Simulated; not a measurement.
## 2H-VSe2 monolayer in a perpendicular field

Wanted: the out-of-plane response of the 2H-VSe2 monolayer. A positive field points along +c.

Calculated with an electronic-structure code; plane-wave DFT, PBE-D3(BJ), built-in PAW.

### Step 1. The starting structure

The cell holds 3 atoms: 2 Se and 1 V. Cell: a = 3.330 Å, b = 3.330 Å, c = 37.992 Å, α = 90.0°, β = 90.0°, γ = 120.0°. Vacuum lies along c.

As a file:

```cif
data_structure
_symmetry_space_group_name_H-M 'P 1'
_symmetry_Int_Tables_number 1
_cell_length_a 3.3300
_cell_length_b 3.3300
_cell_length_c 37.9918
_cell_angle_alpha 90.000
_cell_angle_beta 90.000
_cell_angle_gamma 120.000
_cell_volume 364.85
loop_
_atom_site_label
_atom_site_type_symbol
_atom_site_fract_x
_atom_site_fract_y
_atom_site_fract_z
_atom_site_occupancy
Se1 Se 0.33333 0.66667 0.45405 1
V2 V 0.00000 0.00000 0.50000 1
Se3 Se 0.33333 0.66667 0.54595 1
```

### Step 2. Relaxation

The starting cell is a guess, so the in-plane lattice and the atoms are relaxed first, with the slab cut off from its images along the normal.

input.yaml

```yaml
crystal:
  lattice:
    - [3.33, 0.0, 0.0]
    - [-1.665, 2.8838645946, 0.0]
    - [0.0, 0.0, 37.9917668892]
  atoms:
    - { symbol: Se, position: [0.3333333333, 0.6666666667, 0.4540457423] }
    - { symbol: V, position: [0.0, 0.0, 0.5], spin: 1.0 }
    - { symbol: Se, position: [0.3333333333, 0.6666666667, 0.5459542577] }
  periodic: [true, true, false]
magnetization:
  spin_polarized: true
kpoints:
  mp_grid: { grid: [12, 12, 1] }
hamiltonian:
  xc: pbe
  dispersion: d3bj
scf:
  occupations: { method: fermi_dirac, width: 0.05 }
  convergence: { dr2_threshold: 1.0e-09 }
relax:
  f_tol: 0.004
  max_steps: 90
  cell: {}
output:
  write_potential: true
  write_density: true
  volumetric_format: npy
```

Launch:

```sh
dft run input.yaml --threads 4 --pin off --max-ram 6144MiB --backend cpu --events-out ev --progress --plain --runs-dir out
```

Numbers of over 12 decimals in the logs are rounded to 6 here.

Output:

```text
Warning: relax.cell: scf.convergence.dr2_threshold = 1e-9 eV is looser than the 1.64810014217e-10 eV advised for a relaxation that steers and ends on the stress (1e-10 eV for each atom of the cell: 3, times the square of relax.cell.stress_2d_tol = 0.05 N/m over 13.5 Å (the atoms' height at the walk's start and 5 Å past either face), 3.706e-2 GPa, over a crystal's default 0.05). What an SCF threshold leaves in a stress goes as its square root, and in the free energy as the threshold itself, and one threshold admits the most on a small cell: [figures from the program's tests cut] Set scf.convergence.dr2_threshold to 1.64810014217e-10 eV or tighter. [rest of the remark cut]
Engine: dft, x86_64-unknown-linux-gnu
Pseudopotentials: kind: paw
Pseudopotential: Se, paw, valence charge 16, recommended cutoff 420 eV (normal), Se.paw
Pseudopotential: V, paw, valence charge 13, recommended cutoff 420 eV (normal), V.paw
Functional definition: PBE
  parameter kappa = 0.804
  parameter beta = 0.066725
  exchange = pbe_x(kappa = kappa, mu = beta*pi^2/3)
  correlation = pbe_c(beta = beta)
Crystal: 3 atoms, lattice volume = 364.845 Å³
Basis set: ecut = 420 eV, 7267 PW (Γ), exchange–correlation on 48×48×512 points (8 copies of the dense FFT grid, shifted against one another)
Bands: 28, of which v1, the nominal top of the filled ones, is band 23 counted from 1 (22 counted from 0)
Symmetry: 12 space group operations
Space group: P-6m2 (ITA 187), of the structure as read, at distance tolerance 7.1e-5 Å
Magnetic group: BNS 187.209 (UNI 1439), of the structure as read, at distance tolerance 7.1e-5 Å
k-points: 19 of 144 (time reversal used)
Non-local potential: Se, projectors of the file, l = 0: 2, l = 1: 2, l = 2: 3, l = 3: 1
Non-local potential: V, projectors of the file, l = 0: 3, l = 1: 2, l = 2: 3, l = 3: 1
PAW form: soft (Blöchl's): semilocal exchange-correlation on the pseudo side does not see the compensation charge
PAW one-centre angular grid: Se, 590 points (default); XC on 64 Gauss nodes
PAW one-centre angular grid: V, 590 points (default); XC on 64 Gauss nodes
Initial density: superposition of atomic densities (neutral atoms: chi_scale 0, normalization atom)
Starting moments: Σ|m| = 1 μB on 1 of 3 sites
Initial wavefunctions: pseudopotential atomic-orbital guess
Functional: x = pbe(κ = 0.804, μ = 0.219515), c = pbe(β = 0.066725)
SCF iter   1: F=—  HF=-13853.894506 eV  |F-HF|=—  |Δ(HF+E_count)|=         —  Δρ=1.03e-2 (↑1.03e-2 ↓8.71e-3)  dr2=1.53e0  dr2_m=2.47e-2  M=0.846 μB ∫|m|=1.063 μB  β_m=0.30  ethr=3.10e-3  ⟨swp⟩=14.3  Hψ=6573  notcnv=0
Mixer restart at iter 1: flushing history
preconditioner: auto → LDOS  [metal: Δε(μ)=0.109 eV  Ē_g=7.591 eV  σ=0.050 eV  W_gap=0.42  n_scr=22 (ndim 8)  ℏωp=8.0 eV  f_vac=0.801  D(μ)=1.09/eV (n_scr^D=8)]
spin=Collinear: LDOS preconditioning applied to the charge; magnetization (m = ρ↑ − ρ↓) channel mixes plain (no charge-response kernel on spin).
SCF iter   2: F=—  HF=-13853.388091 eV  |F-HF|=—  |Δ(HF+E_count)|=   5.06e-1  Δρ=5.24e-3 (↑4.84e-3 ↓5.24e-3)  dr2=3.23e-1  dr2_m=1.06e-2  M=0.875 μB ∫|m|=1.109 μB  β_m=0.39  ethr=3.10e-3  ⟨swp⟩=3.1  Hψ=2051  notcnv=0  defer=23
SCF iter   3: F=—  HF=-13853.318043 eV  |F-HF|=—  |Δ(HF+E_count)|=   7.00e-2  Δρ=2.55e-3 (↑1.63e-3 ↓2.55e-3)  dr2=3.08e-2  dr2_m=4.30e-3  M=0.913 μB ∫|m|=1.165 μB  β_m=0.55  ethr=7.19e-4  ⟨swp⟩=3.1  Hψ=1697  notcnv=0  defer=23
SCF iter   4: F=—  HF=-13853.362377 eV  |F-HF|=—  |Δ(HF+E_count)|=         —  Δρ=1.96e-3 (↑1.63e-3 ↓1.96e-3)  dr2=3.76e-3  dr2_m=1.02e-2  M=0.981 μB ∫|m|=1.343 μB  β_m=0.55  ethr=6.85e-5  ⟨swp⟩=3.2  Hψ=2106  notcnv=0  defer=23
SCF iter   5: F=—  HF=-13853.367170 eV  |F-HF|=—  |Δ(HF+E_count)|=         —  Δρ=1.38e-3 (↑1.38e-3 ↓1.19e-3)  dr2=4.89e-4  dr2_m=5.42e-3  M=0.988 μB ∫|m|=1.411 μB  β_m=0.55  ethr=8.36e-6  ⟨swp⟩=3.0  Hψ=1943  notcnv=0  defer=22
SCF iter   6: F=—  HF=-13853.367333 eV  |F-HF|=—  |Δ(HF+E_count)|=   1.63e-4  Δρ=7.25e-4 (↑7.13e-4 ↓7.25e-4)  dr2=2.01e-4  dr2_m=1.70e-3  M=0.990 μB ∫|m|=1.433 μB  β_m=0.78  ethr=1.09e-6  ⟨swp⟩=3.0  Hψ=1910  notcnv=0  defer=22
SCF iter   7: F=—  HF=-13853.367487 eV  |F-HF|=—  |Δ(HF+E_count)|=   1.54e-4  Δρ=1.22e-4 (↑1.22e-4 ↓4.29e-5)  dr2=6.44e-5  dr2_m=1.81e-5  M=0.993 μB ∫|m|=1.469 μB  β_m=0.70  ethr=4.47e-7  ⟨swp⟩=3.2  Hψ=2188  notcnv=0  defer=22
SCF iter   8: F=—  HF=-13853.367482 eV  |F-HF|=—  |Δ(HF+E_count)|=   4.71e-6  Δρ=2.31e-5 (↑1.92e-5 ↓2.31e-5)  dr2=8.20e-7  dr2_m=1.12e-6  M=0.993 μB ∫|m|=1.470 μB  β_m=0.85  ethr=1.43e-7  ⟨swp⟩=2.8  Hψ=1836  notcnv=0  defer=22
SCF iter   9: F=—  HF=-13853.367489 eV  |F-HF|=—  |Δ(HF+E_count)|=   7.20e-6  Δρ=8.37e-6 (↑8.37e-6 ↓4.79e-6)  dr2=2.29e-7  dr2_m=1.13e-7  M=0.993 μB ∫|m|=1.472 μB  β_m=0.80  ethr=1.82e-9  ⟨swp⟩=3.9  Hψ=2448  notcnv=0  defer=22
SCF iter  10: F=—  HF=-13853.367489 eV  |F-HF|=—  |Δ(HF+E_count)|=   3.74e-8  Δρ=8.96e-7 (↑8.96e-7 ↓7.59e-7)  dr2=7.20e-10  dr2_m=1.99e-9  M=0.993 μB ∫|m|=1.473 μB  β_m=0.87  ethr=5.09e-10  ⟨swp⟩=2.9  Hψ=1783  notcnv=0  defer=22
SCF iter  11: F=—  HF=-13853.367490 eV  |F-HF|=—  |Δ(HF+E_count)|=   1.67e-7  Δρ=2.00e-7 (↑2.00e-7 ↓1.25e-7)  dr2=9.99e-11  dr2_m=6.31e-11  M=0.993 μB ∫|m|=1.473 μB  β_m=0.87  ethr=1.60e-12  ⟨swp⟩=4.1  Hψ=2562  notcnv=0  defer=22
SCF iter  12: F=-13853.367490 eV  HF=-13853.367490 eV  |F-HF|=7.64e-10  |Δ(HF+E_count)|=   3.92e-9  Δρ=1.03e-7 (↑1.03e-7 ↓8.20e-8)  dr2=2.02e-10  dr2_m=7.24e-12  M=0.993 μB ∫|m|=1.473 μB  ethr=1.00e-12  ⟨swp⟩=7.7  Hψ=7010  notcnv=0
SCF 1 converged in 12 iterations: F = -13853.367490 eV  dr2 = 2.02e-10
  greatest PAW one-centre occupation: 1.000 electrons in one spin orbital (limit 2), on the Se atom at site 0 (counted from 0), in its partial waves of l = 2
relax step   1: F+E_penalty+E_count = -13853.36748960 eV  Δ(F+E_penalty+E_count) = +0.000e0 eV  max|allowed force component| = 1.764e0 eV/Å  Δτ_max = 0.0000 Å  P = -3.513 N/m  Ω = 364.845 Å³  fix = [c, alpha, beta]  reactions: c -0.000 N/m  (12 SCF iters, accepted)
Crystal: 3 atoms, lattice volume = 364.156 Å³
Basis set: ecut = 420 eV, 7243 PW (Γ), exchange–correlation on 48×48×512 points (8 copies of the dense FFT grid, shifted against one another)
Initial density: handed on by an earlier stage of this run
Starting moments: Σ|m| = 1 μB on 1 of 3 sites; this step starts from the density that it was given
Initial wavefunctions: those handed on with the density
iter 1 solved again at ethr=1.52e-4 eV; its pass at ethr=3.10e-3 eV (dr2=6.84e-2 eV) is discarded
[...]
SCF iter   9: F=—  HF=-13853.662819 eV  |F-HF|=—  |Δ(HF+E_count)|=   1.65e-7  Δρ=2.15e-7 (↑1.91e-7 ↓2.15e-7)  dr2=6.32e-10  dr2_m=1.65e-11  M=0.982 μB ∫|m|=1.269 μB  β_m=0.89  ethr=4.04e-12  ⟨swp⟩=3.9  Hψ=2530  notcnv=0
SCF iter  10: F=-13853.662819 eV  HF=-13853.662819 eV  |F-HF|=1.78e-10  |Δ(HF+E_count)|=  3.51e-10  Δρ=8.70e-8 (↑8.70e-8 ↓3.87e-8)  dr2=1.37e-10  dr2_m=6.05e-12  M=0.982 μB ∫|m|=1.269 μB  ethr=1.41e-12  ⟨swp⟩=7.8  Hψ=6542  notcnv=0
SCF 3 converged in 10 iterations: F = -13853.662819 eV  dr2 = 1.37e-10
relax step   3: F+E_penalty+E_count = -13853.66281938 eV  Δ(F+E_penalty+E_count) = -3.162e-2 eV  max|allowed force component| = 1.223e-1 eV/Å  Δτ_max = 0.0572 Å  P = -0.561 N/m  Ω = 359.505 Å³  energy of the carried Pulay correction = +1.240e-4 eV  fix = [c, alpha, beta]  reactions: c -0.000 N/m  (10 SCF iters, accepted)
[...]
relax step   4: F+E_penalty+E_count = -13853.66460022 eV  Δ(F+E_penalty+E_count) = -1.781e-3 eV  max|allowed force component| = 1.406e-2 eV/Å  Δτ_max = 0.0056 Å  P = -0.138 N/m  Ω = 357.808 Å³  energy of the carried Pulay correction = +1.638e-4 eV  fix = [c, alpha, beta]  reactions: c -0.000 N/m  (11 SCF iters, accepted)
[...]
relax step   5: F+E_penalty+E_count = -13853.66470266 eV  Δ(F+E_penalty+E_count) = -1.024e-4 eV  max|allowed force component| = 1.456e-3 eV/Å  Δτ_max = 0.0002 Å  P = -0.003 N/m  Ω = 357.091 Å³  energy of the carried Pulay correction = +1.806e-4 eV  fix = [c, alpha, beta]  reactions: c -0.000 N/m  (8 SCF iters, accepted)
Initial wavefunctions: pseudopotential atomic-orbital guess (no wavefunctions were taken with the density)
iter 1 solved again at ethr=2.35e-7 eV; its pass at ethr=3.10e-3 eV (dr2=1.06e-4 eV) is discarded
SCF iter   1: F=—  HF=-13853.664498 eV  |F-HF|=—  |Δ(HF+E_count)|=         —  Δρ=5.28e-6 (↑4.94e-6 ↓5.28e-6)  dr2=1.58e-7  dr2_m=3.33e-9  M=0.978 μB ∫|m|=1.246 μB  β_m=0.65  ethr=2.35e-7  ⟨swp⟩=6.1  Hψ=10956  notcnv=0
preconditioner: auto → Resta (q_TF=auto, 1.932 Å⁻¹)  ε∞=2.1  [insulator: Δε(μ)=0.117 eV  Ē_g=7.697 eV  σ=0.050 eV  W_gap=0.50  n_scr=22 (ndim 8)  ℏωp=8.1 eV  f_vac=0.812  D(μ)=0.39/eV (n_scr^D=4)  ε∞_Penn≈2.1  vacuum switching on, ρ_ref=4.3e-3 e/Å³]
spin=Collinear: Resta preconditioning applied to the charge; magnetization (m = ρ↑ − ρ↓) channel mixes plain (no charge-response kernel on spin).
SCF iter   2: F=—  HF=-13853.664497 eV  |F-HF|=—  |Δ(HF+E_count)|=   3.79e-7  Δρ=2.09e-6 (↑1.85e-6 ↓2.09e-6)  dr2=2.82e-8  dr2_m=2.60e-10  M=0.978 μB ∫|m|=1.246 μB  β_m=0.48  ethr=3.52e-10  ⟨swp⟩=4.0  Hψ=2681  notcnv=0
SCF iter   3: F=—  HF=-13853.664498 eV  |F-HF|=—  |Δ(HF+E_count)|=   3.13e-8  Δρ=1.16e-6 (↑1.05e-6 ↓1.16e-6)  dr2=3.79e-9  dr2_m=9.67e-11  M=0.978 μB ∫|m|=1.246 μB  β_m=0.61  ethr=6.26e-11  ⟨swp⟩=3.9  Hψ=2396  notcnv=0
SCF iter   4: F=—  HF=-13853.664498 eV  |F-HF|=—  |Δ(HF+E_count)|=   3.13e-8  Δρ=4.66e-7 (↑4.66e-7 ↓3.50e-7)  dr2=4.13e-9  dr2_m=2.53e-11  M=0.978 μB ∫|m|=1.246 μB  β_m=0.81  ethr=8.41e-12  ⟨swp⟩=3.0  Hψ=2243  notcnv=0
SCF iter   5: F=—  HF=-13853.664498 eV  |F-HF|=—  |Δ(HF+E_count)|=   1.49e-8  Δρ=7.11e-7 (↑7.11e-7 ↓3.66e-7)  dr2=4.06e-9  dr2_m=1.12e-10  M=0.978 μB ∫|m|=1.246 μB  β_m=0.62  ethr=8.41e-12  ⟨swp⟩=3.7  Hψ=2393  notcnv=0
SCF iter   6: F=—  HF=-13853.664498 eV  |F-HF|=—  |Δ(HF+E_count)|=  5.66e-10  Δρ=7.03e-8 (↑7.03e-8 ↓4.89e-8)  dr2=1.87e-11  dr2_m=2.56e-12  M=0.978 μB ∫|m|=1.246 μB  β_m=0.71  ethr=8.41e-12  ⟨swp⟩=3.0  Hψ=2187  notcnv=0
SCF iter   7: F=-13853.664498 eV  HF=-13853.664498 eV  |F-HF|=6.18e-11  |Δ(HF+E_count)|=  1.22e-10  Δρ=1.97e-8 (↑1.97e-8 ↓1.65e-8)  dr2=3.41e-12  dr2_m=4.07e-13  M=0.978 μB ∫|m|=1.246 μB  ethr=1.00e-12  ⟨swp⟩=10.7  Hψ=7150  notcnv=0
SCF 6 converged in 7 iterations: F = -13853.664498 eV  dr2 = 3.41e-12
relax step   6: F+E_penalty+E_count = -13853.66449757 eV  Δ(F+E_penalty+E_count) = +2.051e-4 eV  max|allowed force component| = 1.565e-3 eV/Å  Δτ_max = 0.0000 Å  P = -0.000 N/m  Ω = 357.091 Å³  fix = [c, alpha, beta]  reactions: c -0.000 N/m  stress off target by 3.45e-5 N/m on what of the cell is left free  SCF on the basis re-selected at this cell (its energy is not comparable with the rows above)  (7 SCF iters)
basis re-selected at this cell: Δ(F+E_penalty+E_count) = +2.051e-4 eV, ΔP = +0.003 N/m vs the last step (what re-selecting the basis moved, of the pressure what is left beyond the Pulay correction that the steps carried, after the strain that the cell walked since its last selection, with what the two solves' SCF thresholds leave and, on support functions, any second-order correction that the steps lacked; it is no m [...]
WARN: The output density's exchange-correlation potential varies sharply where the density is thin. Do not read a vacuum level from v_tot or v_xc, or from such a field of the output density. On a cell that repeats whose density bears no net charge and no dipole along the vacuum's axis use v_es (v_loc + v_h of the components); under efield.dipole_correction with no amplitude use v_es + v_field, which holds any externa [...]
SCF converged after 7 iterations
Magnetization: 0.9775 μB (22.9888 up, 22.0112 down)
Absolute magnetization: 1.2410 μB (∫|ρ↑−ρ↓|, with the PAW one-centre terms)
Spin contamination: 0.0283 ħ² per cell (⟨S²⟩ above its minimum at these occupations)
Per-site moments (μB) at R_I (Å): [(-0.045207, 1.025922), (0.878300, 1.025922), (-0.045207, 1.025922)]
Free energy (F): -13853.664498 eV
Harris-Foulkes:  -13853.664498 eV  (|F-HF|=6.18e-11)
Internal energy: -13853.660740 eV  (E = F + TS)
E sigma→0 (E₀):  -13853.662619 eV
Entropy (-TS):   -0.003758 eV (-1.253 meV/atom)
Fermi energy:    -5.416079 eV
--- Per-component energies (eV) ---
  E_band       = -1628.101249
  E_kinetic    = 574.211566
  E_local      = -158669.752665  (includes V_loc(G=0)·N_el)
  E_nonlocal   = -1236.737116
  E_hartree    = 78913.348556
  E_xc         = -339.501135
  E_vxc        = -362.525157  (∫ρ·V_xc dr)
  E_paw        = -4935.453800  (= ΣΔE_a)
  E_vpaw       = 240.006238  (= ΣTr[D̂ρ^β])
  E_aug_tail   = -0.000889  (compensation charges beyond the density's cutoff)
  E_ewald      = 71841.196300
  E_disp       = -0.971556  (pairwise vdW)
  E_smearing   = -0.003758  (= −TS)
  E_closure    = -0.000000  (closes the sum)
  Σ components = -13853.664498   (vs F -13853.664498, Δ=0.00e0)
--- Forces (eV/Å), atoms counted from 1 ---
  atom   1  Se    -0.00000000    -0.00000000    -0.00156510
  atom   2  V     -0.00000000     0.00000000     0.00000000
  atom   3  Se     0.00000000    -0.00000000     0.00156510
  max |Σ_I F_I| component: 3.24e-17 eV/Å
--- 2D stress c σ (N/m, compression-positive) ---
       -0.000035       0.000000       0.000000
        0.000000      -0.000035       0.000000
        0.000000       0.000000       0.000000
  P = ½ c Tr σ = -0.0000 N/m
--- Band table (eV; the first three rows and the last of 38) ---
  k-point 0 ↑: bands = [... 19 lower, -7.0182, -6.1440, -6.1440, -5.5631, -2.6622, -2.6622, -2.5904, -2.5904, ... 1 higher]
  k-point 1 ↑: bands = [... 19 lower, -7.0490, -6.2673, -6.1446, -5.5922, -3.0228, -3.0088, -2.7538, -2.5946, ... 1 higher]
  k-point 2 ↑: bands = [... 19 lower, -6.8836, -6.5707, -6.3017, -5.7231, -3.6826, -3.4399, -3.1519, -2.4456, ... 1 higher]
  k-point 18 ↓: bands = [... 19 lower, -8.4623, -8.4372, -6.7316, -4.5585, -3.4882, -2.9729, -2.6740, -1.7337, ... 1 higher]
  the weakly bound empty levels are not read free of the cell's end (no_gap_told)
--- Relaxed structure (5 steps of the walk, 5 accepted, 1 SCFs on fresh bases) ---
  F+E_penalty+E_count = -13853.66449757 eV   max|allowed force component| = 1.565e-3 eV/Å   (the final SCF, on the basis selected at the relaxed cell)
  cell:  # Å, volume = 357.0906 Å³
    - [3.294421, 0.0, 0.0]
    - [-1.647211, 2.853052, 0.0]
    - [0.0, 0.0, 37.9917668892]
  atoms:
    - { symbol: Se, position: [0.333333, 0.666667, 0.457821] }
    - { symbol: V, position: [0, -2.878355989888597e-17, 0.5] }
    - { symbol: Se, position: [0.333333, 0.666667, 0.542179] }
```

It took 43 s on 4 threads of Intel Xeon Platinum 8488C (Sapphire Rapids), shared host; peak memory 0.92 GiB.

The steps of the relaxation:

| step | energy less that of the first step (eV) | largest force component (eV/Å) | volume (Å³) |
| --- | --- | --- | --- |
| 1 | 0.0000 | 1.7636 | 364.85 |
| 2 | -0.2637 | 0.6392 | 364.16 |
| 3 | -0.2953 | 0.1223 | 359.51 |
| 4 | -0.2971 | 0.0141 | 357.81 |
| 5 | -0.2972 | 0.0015 | 357.09 |
| 6* | -0.2970 | 0.0016 | 357.09 |

Relaxation steps marked * repeat the geometry before them on a plane-wave basis chosen anew for their cell, so energy and pressure can jump there.

The run keeps the 12 symmetry operations that it works with, so distortions that break them were not tested.

| cell as run | before | after | change |
| --- | --- | --- | --- |
| a (Å) | 3.330 | 3.294 | -1.1 % |
| b (Å) | 3.330 | 3.294 | -1.1 % |

The atoms that moved most (Å, along periodic axes as changes of fractional coordinates times the final cell, across vacuum about the mean position):

```csv
atom,dx,dy,dz,length
Se1,0.000,0.000,0.143,0.143
Se3,0.000,0.000,-0.143,0.143
```

Final coordinates:

```cif
data_structure
_symmetry_space_group_name_H-M 'P 1'
_symmetry_Int_Tables_number 1
_cell_length_a 3.2944
_cell_length_b 3.2944
_cell_length_c 37.9918
_cell_angle_alpha 90.000
_cell_angle_beta 90.000
_cell_angle_gamma 120.000
_cell_volume 357.09
loop_
_atom_site_label
_atom_site_type_symbol
_atom_site_fract_x
_atom_site_fract_y
_atom_site_fract_z
_atom_site_occupancy
Se1 Se 0.33333 0.66667 0.45782 1
V2 V 0.00000 0.00000 0.50000 1
Se3 Se 0.33333 0.66667 0.54218 1
```

This step gave:

| Property | Result |
| --- | --- |
| energy at zero smearing | -13853.6626 eV |
| total moment | 0.9775 μB |
| site moments | -0.04521, 0.8783, -0.04521 μB |

Site moment by atom:

```
atom  site moment (μB)
 Se1            -0.045
  V2             0.878
 Se3            -0.045
```

The lattice constant a goes from 3.330 to 3.294 Å.

(Part 1 of 3 ends here.)

[Logs are printed without paths, hosts, clocks, repeated set-up lines and the standing remarks that a program may print on its own settings, such as how far it seeks lower states.]

[Hosts, paths, dates, database ids (printed as entryN), source tags and the programs' standing remarks are cut or masked in the printed files.]

[Maps of the electrostatic potential energy from the program leave out the sawtooth potential of an applied field or a dipole correction, so their vacuum need not be flat; planar profiles and work functions include it.]
